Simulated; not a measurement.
# Ga8AsP7 (random zinc-blende alloy of GaAs and GaP): pressure against volume, fitted and tested on a withheld row

System: Ga8AsP7 (random zinc-blende alloy of GaAs and GaP), 32 Ga, 28 P and 4 As in the cell. Zinc-blende GaAs, 2 x 2 x 2 conventional cells, 28 of 32 As sites given to P at random (x = 0.875), lattice by Vegard's rule (a = 5.476 A); displaced by a Gaussian of 0.02 A. From the study “Random zinc-blende alloy of GaAs and GaP: a scan of the volume by script”.

Method: Kohn-Sham DFT, PBE, PAW set soft_1, plane waves. One k-point samples the zone, so gaps and level spacings can miss the band edges. With the ions carried along unrelaxed the modulus tends to lie above the relaxed one. Local and semilocal functionals put gaps too low. Spin–orbit coupling is left out, and it can shift gaps where As states form a band edge.

The atoms were relaxed once at the start and then carried along with the cell. A modulus read from these rows is that of clamped ions, which lies above the relaxed one where the sites aren't fixed by symmetry.

Computed values, one withheld:

```csv
volume (Å³/atom),pressure (GPa)
19.707,7.02
20.323,3.95
20.939,1.34
21.555,-0.90
22.17,?
22.786,-4.42
23.402,-5.80
```

What pressure should the row at volume = 22.17 Å³/atom hold? Fit a suitable law to the other rows.

**Law.** The bulk modulus is B = −dP/d ln V, and it changes with volume, so the pressure is fitted as a parabola in u = ln(V/21.555). In symbols, P = c0 + c1 u + c2 u², with pressure in GPa.

**Fit.** Least squares on 6 rows gives c0 = -0.91074, c1 = -73.1048 and c2 = 169.049.

```csv
volume (Å³/atom),u,computed,fit,computed − fit
19.707,-0.089634,7.02,7.000,0.020
20.323,-0.058855,3.95,3.977,-0.027
20.939,-0.028994,1.34,1.351,-0.011
21.555,0,-0.90,-0.911,0.011
22.786,0.055539,-4.42,-4.449,0.029
23.402,0.082214,-5.80,-5.778,-0.022
```

At V = 21.555, where u = 0, the slope gives B = −dP/d ln V = 73.1 GPa. The fit crosses zero pressure at u = -0.0121, V = 21.3 Å³/atom.

**Prediction.** At volume = 22.17 Å³/atom, u = 0.028132, so the law predicts -2.834 GPa. The computed value is -2.80 GPa, 0.034 above the prediction (1.2 % of it). The row lies between fitted rows, so this is an interpolation. The miss is 1.6 times the rms residual of the fit, 0.021.

Wall times in the study that this comes from, which may hold more runs than are used here (single point, PBE, Ga8AsP7, 64 atoms, k-mesh 1×1×1, cutoff 420 eV): 7 runs, 17 to 19 s each, on 4 threads of Arm Neoverse V1, shared host.

[Logs are printed without paths, hosts, clocks, repeated set-up lines and the standing remarks that a program may print on its own settings, such as how far it seeks lower states.]

[Hosts, paths, dates, database ids (printed as entryN), source tags and the programs' standing remarks are cut or masked in the printed files.]

[Scripts of this kind were picked in part by their result: those with far moves, changed bonds, near-zero gaps or large misses at database cells are mostly left out.]
